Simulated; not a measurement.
# Scatterers in a linear Cu chain, part 2 of 4

Wanted: T(E), conductance and thermopower of the chain with each of a few defects.

DFT PBE, plane waves, PAW; relaxation of a chain's period (the session's first sound run).

So far, conductance of the lead as this run defines it (G₀): step 3 (bands of the perfect wire) 1.10.

## Step 4: Relaxation of the scattering region, spin collinear

This step: DFT PBE, plane waves, PAW; relaxation of a junction in a chain, ends held.

System of this step: linear Cu chain, one Cu replaced by Os. The cell holds 13 atoms: 12 Cu and 1 Os. Cell: a = 7.500 Å, b = 7.500 Å, c = 30.149 Å, α = 90.0°, β = 90.0°, γ = 90.0°. Regions: held atoms, 7 atoms (7 Cu); free atoms, 6 atoms (5 Cu and 1 Os). Vacuum lies along a and b. The structure's axis is c.

6 atoms at the defect are free to relax, while 7 stay where the perfect chain has them, so that the ends still repeat as a lead.

input.yaml reads:

```yaml
crystal:
  lattice:
    - [7.5, 0.0, 0.0]
    - [0.0, 7.5, 0.0]
    - [0.0, 0.0, 30.1489504612]
  atoms:
    - { symbol: Cu, position: [0.5, 0.5, 0.0] }
    - { symbol: Cu, position: [0.5, 0.5, 0.076371967] }
    - { symbol: Cu, position: [0.5, 0.5, 0.152743934] }
    - { symbol: Cu, position: [0.5, 0.5, 0.229115901] }
    - { symbol: Cu, position: [0.5, 0.5, 0.305487868] }
    - { symbol: Cu, position: [0.5, 0.5, 0.381859835] }
    - { symbol: Os, position: [0.5, 0.5, 0.461814016], spin: 1.5 }
    - { symbol: Cu, position: [0.5, 0.5, 0.541768198] }
    - { symbol: Cu, position: [0.5, 0.5, 0.618140165] }
    - { symbol: Cu, position: [0.5, 0.5, 0.694512132] }
    - { symbol: Cu, position: [0.5, 0.5, 0.770884099] }
    - { symbol: Cu, position: [0.5, 0.5, 0.847256066] }
    - { symbol: Cu, position: [0.5, 0.5, 0.923628033] }
magnetization:
  spin_polarized: true
kpoints:
  mp_grid: { grid: [1, 1, 2] }
scf:
  occupations: { method: fermi_dirac, width: 0.05 }
hamiltonian:
  xc: pbe
relax:
  constraints: [{ sites: [0, 1, 2, 3, 10, 11, 12] }]
  f_tol: 0.03
  max_steps: 40
```

Run with:

```console
$ dft run input.yaml --threads 4 --pin off --max-ram 8192MiB --backend cpu --events-out ev --progress --plain --runs-dir out
```

Numbers of over 12 decimals in the logs are rounded to 6 here.

The log of the run:

```text
Warning: crystal.symmetry: narrowed to the stabiliser of the relax constraints — unitary ops 16 → 8; lowered at sites 3, 9 (the operations that carried what is held of a site onto what its image site leaves free; the constrained walk keeps no symmetry that its constraints do not admit)
[...]
Crystal: 13 atoms, lattice volume = 1695.878 Å³
Basis set: ecut = 420 eV, 33213 PW (Γ), exchange–correlation on 108×108×432 points (8 copies of the dense FFT grid, shifted against one another)
Bands: 148, of which v1, the nominal top of the filled ones, is band 122 counted from 1 (121 counted from 0)
Symmetry: 8 space group operations
k-points: 2
[...]
Starting moments: Σ|m| = 1.5 μB on 1 of 13 sites
[...]
SCF iter   1: F=—  HF=-90858.692190 eV  |F-HF|=—  |Δ(HF+E_count)|=         —  Δρ=3.22e-2 (↑2.85e-2 ↓3.22e-2)  dr2=4.71e1  dr2_m=2.49e-1  M=1.963 μB ∫|m|=2.276 μB  β_m=0.30  ethr=3.10e-3  ⟨swp⟩=7.0  Hψ=2407  notcnv=0  defer=1
[...]
SCF iter  24: F=-90856.745590 eV  HF=-90856.745600 eV  |F-HF|=1.01e-5  |Δ(HF+E_count)|=   1.22e-6  Δρ=1.41e-5 (↑4.96e-6 ↓1.41e-5)  dr2=1.13e-5  dr2_m=6.76e-7  M=4.574 μB ∫|m|=4.739 μB  ethr=1.86e-9  ⟨swp⟩=1.0  Hψ=1642  notcnv=0
SCF 1 converged in 24 iterations: F = -90856.745590 eV  dr2 = 1.13e-5
[...]
relax step   1: F+E_penalty+E_count = -90856.74558968 eV  Δ(F+E_penalty+E_count) = +0.000e0 eV  max|allowed force component| = 3.407e-1 eV/Å  Δτ_max = 0.0000 Å  (24 SCF iters, dr2 threshold 2.25e-5 eV, accepted)
[...]
Starting moments: Σ|m| = 1.5 μB on 1 of 13 sites; this step starts from the density that it was given
[...]
SCF iter  14: F=-90856.759523 eV  HF=-90856.759523 eV  |F-HF|=2.52e-7  |Δ(HF+E_count)|=   2.02e-6  Δρ=7.70e-6 (↑2.76e-6 ↓7.70e-6)  dr2=2.51e-6  dr2_m=2.14e-7  M=4.574 μB ∫|m|=4.733 μB  ethr=7.16e-10  ⟨swp⟩=1.2  Hψ=1480  notcnv=0
SCF 2 converged in 14 iterations: F = -90856.759523 eV  dr2 = 2.51e-6
relax step   2: F+E_penalty+E_count = -90856.75952336 eV  Δ(F+E_penalty+E_count) = -1.393e-2 eV  max|allowed force component| = 1.123e-1 eV/Å  Δτ_max = 0.0316 Å  (14 SCF iters, dr2 threshold 7.26e-6 eV, accepted)
SCF iter   1: F=—  HF=-90856.762026 eV  |F-HF|=—  |Δ(HF+E_count)|=         —  Δρ=5.56e-4 (↑1.85e-4 ↓5.56e-4)  dr2=6.75e-3  dr2_m=1.41e-3  M=4.582 μB ∫|m|=4.739 μB  β_m=0.65  ethr=2.71e-5  ⟨swp⟩=5.0  Hψ=1234  notcnv=0  defer=68
[...]
SCF iter  24: F=-90856.761494 eV  HF=-90856.761494 eV  |F-HF|=7.90e-9  |Δ(HF+E_count)|=   5.11e-9  Δρ=3.72e-7 (↑1.81e-7 ↓3.72e-7)  dr2=1.22e-8  dr2_m=3.53e-10  M=4.574 μB ∫|m|=4.730 μB  ethr=1.00e-12  ⟨swp⟩=1.0  Hψ=1480  notcnv=0
SCF 3 converged in 24 iterations: F = -90856.761494 eV  dr2 = 1.22e-8
relax step   3: F+E_penalty+E_count = -90856.76149439 eV  Δ(F+E_penalty+E_count) = -1.971e-3 eV  max|allowed force component| = 1.424e-2 eV/Å  Δτ_max = 0.0170 Å  (24 SCF iters, accepted)
SCF converged after 24 iterations
Magnetization: 4.5739 μB (124.2870 up, 119.7130 down)
Absolute magnetization: 4.7343 μB (∫|ρ↑−ρ↓|, with the PAW one-centre terms)
[...]
Per-site moments (μB) at R_I (Å): [(0.041936, 0.949796), (0.040161, 0.949796), (0.040267, 0.949796), (0.047055, 0.949796), (0.097127, 0.954255), (0.303190, 0.954255), (2.279839, 0.977452), (0.303300, 0.954229), (0.097312, 0.954229), (0.046831, 0.956418), (0.039738, 0.949796), (0.040073, 0.949796), (0.041867, 0.949796)]
Free energy (F): -90856.761494 eV
[...]
Internal energy: -90856.587777 eV  (E = F + TS)
E sigma→0 (E₀):  -90856.674636 eV
Entropy (-TS):   -0.173717 eV (-13.363 meV/atom)
Fermi energy:    -3.078619 eV
[...]
--- Forces (eV/Å), atoms counted from 1 ---
  atom   1  Cu    -0.00000000     0.00000000    -0.00043959
  atom   2  Cu     0.00000000     0.00000000    -0.01222553
  atom   3  Cu    -0.00000000     0.00000000     0.00230182
  atom   4  Cu     0.00000000     0.00000000     0.07327311
  atom   5  Cu     0.00000000     0.00000000     0.01351938
  atom   6  Cu    -0.00000000     0.00000000    -0.01423948
  atom   7  Os     0.00000000     0.00000000    -0.00016181
  atom   8  Cu     0.00000000     0.00000000     0.01405663
  atom   9  Cu     0.00000000     0.00000000    -0.01207488
  atom  10  Cu     0.00000000     0.00000000     0.00612374
  atom  11  Cu    -0.00000000     0.00000000    -0.07934704
  atom  12  Cu    -0.00000000     0.00000000     0.00834092
  atom  13  Cu    -0.00000000     0.00000000     0.00086787
  max |Σ_I F_I| component: 4.86e-6 eV/Å
--- Relaxed structure (3 steps of the walk, 3 accepted, 0 SCFs on fresh bases) ---
  F+E_penalty+E_count = -90856.76149439 eV   max|allowed force component| = 1.424e-2 eV/Å
  atoms:
    - { symbol: Cu, position: [0.5, 0.5, -3.8461522962222993e-11] }
    - { symbol: Cu, position: [0.5, 0.5, 0.076372] }
    - { symbol: Cu, position: [0.5, 0.5, 0.152744] }
    - { symbol: Cu, position: [0.5, 0.5, 0.229116] }
    - { symbol: Cu, position: [0.5, 0.5, 0.306230] }
    - { symbol: Cu, position: [0.5, 0.5, 0.382961] }
    - { symbol: Os, position: [0.5, 0.5, 0.461559] }
    - { symbol: Cu, position: [0.5, 0.5, 0.540155] }
    - { symbol: Cu, position: [0.5, 0.5, 0.616883] }
    - { symbol: Cu, position: [0.5, 0.5, 0.693980] }
    - { symbol: Cu, position: [0.5, 0.5, 0.770884] }
    - { symbol: Cu, position: [0.5, 0.5, 0.847256] }
    - { symbol: Cu, position: [0.5, 0.5, 0.923628] }
```

Elapsed: 50 s, on 4 threads of Intel Xeon 6975P-C (Granite Rapids), shared host; peak memory 3.9 GiB; 3.2 min of CPU time.

Step by step:

```csv
step,energy less that of the first step (eV),largest force component (eV/Å)
1,0.0000,0.3407
2,-0.0139,0.1123
3,-0.0159,0.0142
```

The atoms that moved most (Å):

```csv
atom,dx,dy,dz,length
Cu8,0.000,0.000,-0.049,0.049
Cu9,0.000,0.000,-0.038,0.038
Cu6,0.000,0.000,0.033,0.033
Cu5,0.000,0.000,0.022,0.022
Cu10,0.000,0.000,-0.016,0.016
Os7,0.000,0.000,-0.008,0.008
```

Numbers from this step:

```
energy at zero smearing : -90856.6746 eV
total moment            : 4.574 μB
absolute moment         : 4.734 μB
```

Site moment by atom:

```csv
atom,site moment (μB)
Cu1,0.04
Cu2,0.04
Cu3,0.04
Cu4,0.05
Cu5,0.10
Cu6,0.30
Os7,2.28
Cu8,0.30
Cu9,0.10
Cu10,0.05
Cu11,0.04
Cu12,0.04
Cu13,0.04
```

The largest force component on a free atom ends at 0.014 eV/Å, under the limit of 0.03. Os ends nearest to Cu at 2.37 Å and Cu at 2.37 Å; its sphere holds +2.28 μB.

## Step 5: The open system, spin collinear

This step: DFT PBE, plane waves, PAW; transmission of a junction in a chain.

The cell is now read as a scatterer between two semi-infinite leads, named by two sites one period apart. The scattering states in its self-consistent potential are matched to the leads' states at each energy. One point across is taken, as for a wire in vacuum.

input.yaml reads:

```yaml
crystal:
  lattice:
    - [7.5, 0.0, 0.0]
    - [0.0, 7.5, 0.0]
    - [0.0, 0.0, 30.1489504612]
  atoms:
    - { symbol: Cu, position: [0.5, 0.5, 0.0] }
    - { symbol: Cu, position: [0.5, 0.5, 0.076371967] }
    - { symbol: Cu, position: [0.5, 0.5, 0.152743934] }
    - { symbol: Cu, position: [0.5, 0.5, 0.229115901] }
    - { symbol: Cu, position: [0.5, 0.5, 0.3062303928], spin: 0.1 }
    - { symbol: Cu, position: [0.5, 0.5, 0.3829609711], spin: 0.3 }
    - { symbol: Os, position: [0.5, 0.5, 0.461558733], spin: 2.28 }
    - { symbol: Cu, position: [0.5, 0.5, 0.5401545021], spin: 0.3 }
    - { symbol: Cu, position: [0.5, 0.5, 0.6168829595], spin: 0.1 }
    - { symbol: Cu, position: [0.5, 0.5, 0.6939796516] }
    - { symbol: Cu, position: [0.5, 0.5, 0.770884099] }
    - { symbol: Cu, position: [0.5, 0.5, 0.847256066] }
    - { symbol: Cu, position: [0.5, 0.5, 0.923628033] }
magnetization:
  spin_polarized: true
kpoints:
  mp_grid: { grid: [1, 1, 4] }
scf:
  occupations: { method: fermi_dirac, width: 0.05 }
hamiltonian:
  xc: pbe
output:
  transmission:
    e_range: [-2, 2]
    de: 0.035
    kmesh: [1, 1]
    reduced_basis: true
    leads: [[12, 0]]
  dos: { projected: true, e_range: [-4, 3] }
  write_potential: true
  write_density: true
  volumetric_format: npy
  elf: true
```

The log of the run:

```text
[...]
Crystal: 13 atoms, lattice volume = 1695.878 Å³
Basis set: ecut = 420 eV, 33213 PW (Γ)
Bands: 149, of which v1, the nominal top of the filled ones, is band 122 counted from 1 (121 counted from 0)
Symmetry: 8 space group operations
[...]
k-points: 3 of 4 (time reversal used)
[...]
Starting moments: Σ|m| = 3.08 μB on 5 of 13 sites
[...]
SCF iter   1: F=—  HF=-90859.114540 eV  |F-HF|=—  |Δ(HF+E_count)|=         —  Δρ=3.28e-2 (↑2.32e-2 ↓3.28e-2)  dr2=3.70e1  dr2_m=9.71e-1  M=3.566 μB ∫|m|=3.999 μB  β_m=0.30  ethr=3.10e-3  ⟨swp⟩=7.0  Hψ=3765  notcnv=0  defer=7
[...]
SCF iter  26: F=-90856.751911 eV  HF=-90856.751911 eV  |F-HF|=5.70e-9  |Δ(HF+E_count)|=   1.34e-9  Δρ=3.51e-7 (↑2.25e-7 ↓3.51e-7)  dr2=6.60e-9  dr2_m=4.23e-10  M=4.391 μB ∫|m|=4.536 μB  ethr=1.28e-11  ⟨swp⟩=11.5  Hψ=4056  notcnv=0
SCF 1 converged in 26 iterations: F = -90856.751911 eV  dr2 = 6.60e-9
[...]
transmission: 76 of 456 steps passed
transmission: 114 of 456 steps passed
[...]
transmission: 456 of 456 steps passed
WARN: The output density's exchange-correlation potential varies sharply where the density is thin. Do not read a vacuum level from v_tot or v_xc, or from such a field of the output density. On a cell that repeats whose density bears no net charge and no dipole along the vacuum's axis use v_es (v_loc + v_h of the components); under efield.dipole_correction with no amplitude use v_es + v_field, which holds any externa [...]
SCF converged after 26 iterations
Magnetization: 4.3910 μB (124.1955 up, 119.8045 down)
Absolute magnetization: 4.5404 μB (∫|ρ↑−ρ↓|, with the PAW one-centre terms)
[...]
Per-site moments (μB) at R_I (Å): [(0.017456, 0.949796), (0.017545, 0.949796), (0.022154, 0.949796), (0.035014, 0.949796), (0.090345, 0.954255), (0.298210, 0.954255), (2.266009, 0.977452), (0.298310, 0.954229), (0.090519, 0.954229), (0.034932, 0.956418), (0.021667, 0.949796), (0.017388, 0.949796), (0.017369, 0.949796)]
Free energy (F): -90856.751911 eV
[...]
Internal energy: -90856.587388 eV  (E = F + TS)
E sigma→0 (E₀):  -90856.669650 eV
Entropy (-TS):   -0.164523 eV (-12.656 meV/atom)
Fermi energy:    -3.032766 eV
[...]
--- Band table (eV; the first three rows and the last of 6) ---
  k-point 0 ↑: bands = [... 118 lower, -3.3216, -3.3216, -3.3216, -3.2091, -3.1702, -3.1702, -2.7347, -2.6749, ... 23 higher]
  k-point 1 ↑: bands = [... 118 lower, -3.3192, -3.3168, -3.3168, -3.2090, -3.1715, -3.1715, -2.9763, -2.3838, ... 23 higher]
  k-point 2 ↑: bands = [... 118 lower, -3.3123, -3.3123, -3.2182, -3.2086, -3.1727, -3.1727, -3.1725, -2.0487, ... 23 higher]
  k-point 2 ↓: bands = [... 118 lower, -3.1366, -3.1366, -3.0747, -2.8578, -2.8578, -2.8545, -2.4026, -1.9637, ... 23 higher]
--- Transmission ---
  basis      : 497 plane waves across, 38 finite elements along
  points     : 1, standing for a mesh of 1 x 1
[...]
crystal 0  : Cu1, at the sites [12, 0], period 2.3025 Å, over 16.12 Å; its Hamiltonian steps by up to 7.7 meV
[...]
filled         : 44.3 meV over the level at which it is neutral
    channels       : 1.000000e0 up, 1.000000e0 down
[...]
junction   : crystal 0 to crystal 0, 0.45 to 28.30 Å
    transmission   : 9.708875e-1 up, 9.994706e-1 down
    error estimate : 4.271823e-5 up, 4.892643e-5 down from the reduction of the transverse basis, at the most 8.721602e-3 at -1.720000 eV
    conductance    : 1.3588e14 S/m² at 300 K (1.3750e14 on every other energy)
    error estimate : 1.2 % from the energy spacing and 0.0 % from band edges of the leads and from resonances (wavevectors taken as independent; lower de), 0.0 % from the reduction of the transverse basis, 0.2 % from the steps of its leads' Hamiltonians or their offsets (lay more layers), 0.8 % from the distance to neutral
    resistance     : 7.1658e-4 Ω µm² beyond half of each lead's own
```

Run time: 85 s. Hardware: 4 threads; peak memory 4.5 GiB.

This step gave:

```
energy at zero smearing                                       : -90856.6696 eV
total moment                                                  : 4.391 μB
absolute moment                                               : 4.540 μB
transmission at the energy nearest the Fermi level, spin up   : 0.9709
transmission at the energy nearest the Fermi level, spin down : 0.9995
channels at the energy nearest the Fermi level, spin up       : 1
channels at the energy nearest the Fermi level, spin down     : 1
step of the lead's Hamiltonian                                : 7.7 meV
conductance of the junction                                   : 0.9865 G₀
```

Table of transmission by energy, zero at the Fermi level:

```csv
energy (eV),spin up,spin down
-2.000,0.560,0.655
-1.895,0.474,0.589
-1.790,0.377,0.555
-1.720,2.17,0.00458
-1.685,1.58,0.184
-1.615,1.95,0.210
-1.510,2.21,0.263
-1.405,2.58,0.255
-1.335,2.92,0.290
-1.300,2.88,0.353
-1.195,2.59,0.809
-1.090,1.77,1.21
-0.985,1.77,1.13
-0.915,1.56,1.20
-0.845,1.38,1.21
-0.810,1.31,1.21
-0.705,1.16,1.20
-0.600,1.07,1.17
-0.495,1.02,1.14
-0.390,0.990,1.12
-0.285,0.980,1.11
-0.215,0.976,1.11
-0.110,0.970,1.09
-0.005,0.971,0.999
0.100,0.972,0.993
0.205,0.974,0.964
0.310,0.975,0.999
0.415,0.977,1.000
0.485,0.978,1.000
0.590,0.980,1.000
0.695,0.982,0.999
0.800,0.984,0.999
0.905,0.986,0.999
1.010,0.988,0.999
1.115,0.990,1.000
1.185,0.991,1.000
1.290,0.993,1.000
1.395,0.995,1.000
1.500,0.996,1.000
1.605,0.997,1.000
1.710,0.999,1.000
1.815,0.999,1.000
1.885,1.000,1.000
```

Open channels of the lead against energy, zero at the Fermi level:

```csv
energy (eV),spin up,spin down
-2.00,1,1
-1.90,1,1
-1.79,1,1
-1.69,3,3
-1.58,3,3
-1.48,3,3
-1.37,3,3
-1.23,3,3
-1.12,3,3
-1.02,4,4
-0.92,4,4
-0.81,6,6
-0.70,6,6
-0.60,6,6
-0.49,6,6
-0.39,4,4
-0.28,4,4
-0.18,4,4
-0.07,1,3
-0.01,1,1
0.07,1,1
0.17,1,1
0.28,1,1
0.38,1,1
0.48,1,1
0.59,1,1
0.69,1,1
0.80,1,1
0.91,1,1
1.01,1,1
1.11,1,1
1.22,1,1
1.36,1,1
1.47,1,1
1.57,1,1
1.68,1,1
1.78,1,1
1.89,1,1
1.99,1,1
```

Projected DOS an atom over height of the atomic layer and energy from the Fermi level. Layers: Cu Cu Cu Cu Cu Cu Os Cu Cu Cu Cu Cu Cu (hydrogen named only where alone); broadened by a Gaussian of 0.15 eV, since few k-points sample the long cell.

Ten even steps from '_' (0.0 states/eV) to '@' (13.0 states/eV), each cell a mean:
```
__________________________
__________________________
__________________________
____________..____________
____________::____________
____________++____________
::----::____::____::----::
++++++**::______::****++++
######%%**______**%%######
****++++@@______@@++++****
::::::::==......==::::::::
::::::::::::::::::::::::::
::::::::::**--**::::::::::
..______..**..**..______..
__________--..--__________
__________------__________
__________::..::__________
__________________________
__________......__________
__________......__________
__________________________
__________________________
```
Columns: height of the atomic layer (Å) from 0 to 27.8; rows upwards: energy from the Fermi level (eV) from -3.98 to 1.47.

Spin density in the ca plane at fractional y = 0.500, with atoms of Cu and Os within 0.2 Å of it.

Ten even steps from '0' (0.0 e/Å³) to '9' (1.0 e/Å³), each cell a mean:
```
00000000000000000000000000000000000000000000
00000000000000000000000000000000000000000000
00000000000000000000000000000000000000000000
00000000000000000000000000000000000000000000
00000000000000000000000000000000000000000000
00000000000000000000000000000000000000000000
00000000000000000000000001100000000000000000
00000000000000000000000022220000000000000000
00000000000000000011000144441001110000000000
00000010000022000049400266662004930000220000
00000000000011000024200255551002520000110000
00000000000000000000000133331000000000000000
00000000000000000000000011110000000000000000
00000000000000000000000000000000000000000000
00000000000000000000000000000000000000000000
00000000000000000000000000000000000000000000
00000000000000000000000000000000000000000000
00000000000000000000000000000000000000000000
00000000000000000000000000000000000000000000
00000000000000000000000000000000000000000000
```
Columns run along c (16.0 Å, from fractional 0.16 to 0.69 of the cell), rows up along a (7.5 Å). Atoms in or near the plane, at fractional coordinates: Cu at (0.23, 0.50), Cu at (0.31, 0.50), Cu at (0.38, 0.50), Os at (0.46, 0.50), Cu at (0.54, 0.50), Cu at (0.62, 0.50).

Electrostatic potential energy in the ca plane at fractional y = 0.500, with atoms of Cu and Os within 0.2 Å of it. With pseudopotentials it is smooth inside the atoms' cores, unlike the true potential.

Values in eV, 11 rows by 16 columns, each cell a mean:
```
  2   2   2   2   2   2   2   2   2   2   2   2   2   2   2   2
  2   2   2   2   2   2   2   2   2   2   2   2   2   2   2   2
  2   2   2   2   2   2   2   1   1   1   1   1   2   2   2   2
 -1   0  -1   0  -1   0  -1  -1  -2  -6  -1  -2   0   0  -1   0
-27  -9 -34  -7 -31 -14 -22 -26 -16 -43 -12 -30 -17 -19 -28  -9
-44 -19 -53 -14 -50 -27 -37 -43 -26 -55 -21 -48 -31 -33 -45 -17
-16  -5 -21  -3 -19  -8 -13 -16 -10 -31  -8 -18 -10 -11 -17  -5
  1   1   0   1   0   1   0   0   0  -2   0   0   1   1   0   1
  2   2   2   2   2   2   2   2   1   1   1   2   2   2   2   2
  2   2   2   2   2   2   2   2   2   2   2   2   2   2   2   2
  2   2   2   2   2   2   2   2   2   2   2   2   2   2   2   2
```
Columns run along c (16.0 Å, from fractional 0.16 to 0.69 of the cell; values clipped at the 3rd and 97th percentile), rows up along a (7.5 Å). Atoms in or near the plane, at fractional coordinates: Cu at (0.23, 0.50), Cu at (0.31, 0.50), Cu at (0.38, 0.50), Os at (0.46, 0.50), Cu at (0.54, 0.50), Cu at (0.62, 0.50).

Valence density in the ca plane at fractional y = 0.500, with atoms of Cu and Os within 0.2 Å of it. It is the smooth field of the valence electrons, not physical close to the nuclei.

Values in e/Å³, 11 rows by 16 columns, each cell a mean:
```
 0  0  0  0  0  0  0  0  0  0  0  0  0  0  0  0
 0  0  0  0  0  0  0  0  0  0  0  0  0  0  0  0
 0  0  0  0  0  0  0  0  0  0  0  0  0  0  0  0
 0  0  0  0  0  0  0  0  0  0  0  0  0  0  0  0
 5  1  6  0  6  1  3  4  1  4  1  5  2  2  5  1
20  2 27  1 25  4 11 18  2  7  1 23  6  9 21  1
 1  0  2  0  2  1  1  1  1  2  0  2  1  1  2  0
 0  0  0  0  0  0  0  0  0  0  0  0  0  0  0  0
 0  0  0  0  0  0  0  0  0  0  0  0  0  0  0  0
 0  0  0  0  0  0  0  0  0  0  0  0  0  0  0  0
 0  0  0  0  0  0  0  0  0  0  0  0  0  0  0  0
```
Columns run along c (16.0 Å, from fractional 0.16 to 0.69 of the cell), rows up along a (7.5 Å). Atoms in or near the plane, at fractional coordinates: Cu at (0.23, 0.50), Cu at (0.31, 0.50), Cu at (0.38, 0.50), Os at (0.46, 0.50), Cu at (0.54, 0.50), Cu at (0.62, 0.50).

By hand: the program gives 1.3588 × 10^14 S/m² over the cell's cross-section of 56.25 Å² = 5.625 × 10^-19 m², so one cell conducts 7.643 × 10^-5 S. Divided by G0 = 2e²/h = 7.748 × 10^-5 S this is 0.986 G0, a resistance of 13.1 kΩ.

The conductance is 0.986 G₀, with 1 spin-up and 1 spin-down channels open in the lead. The lead's Hamiltonian steps by 7.7 meV, which the program lets pass, though it counts in the error estimate.

[end of part 2 of 4]

[Logs are printed without paths, hosts, clocks, repeated set-up lines and the standing remarks that a program may print on its own settings, such as how far it seeks lower states.]

[Hosts, paths, dates, database ids (printed as entryN), source tags and the programs' standing remarks are cut or masked in the printed files.]
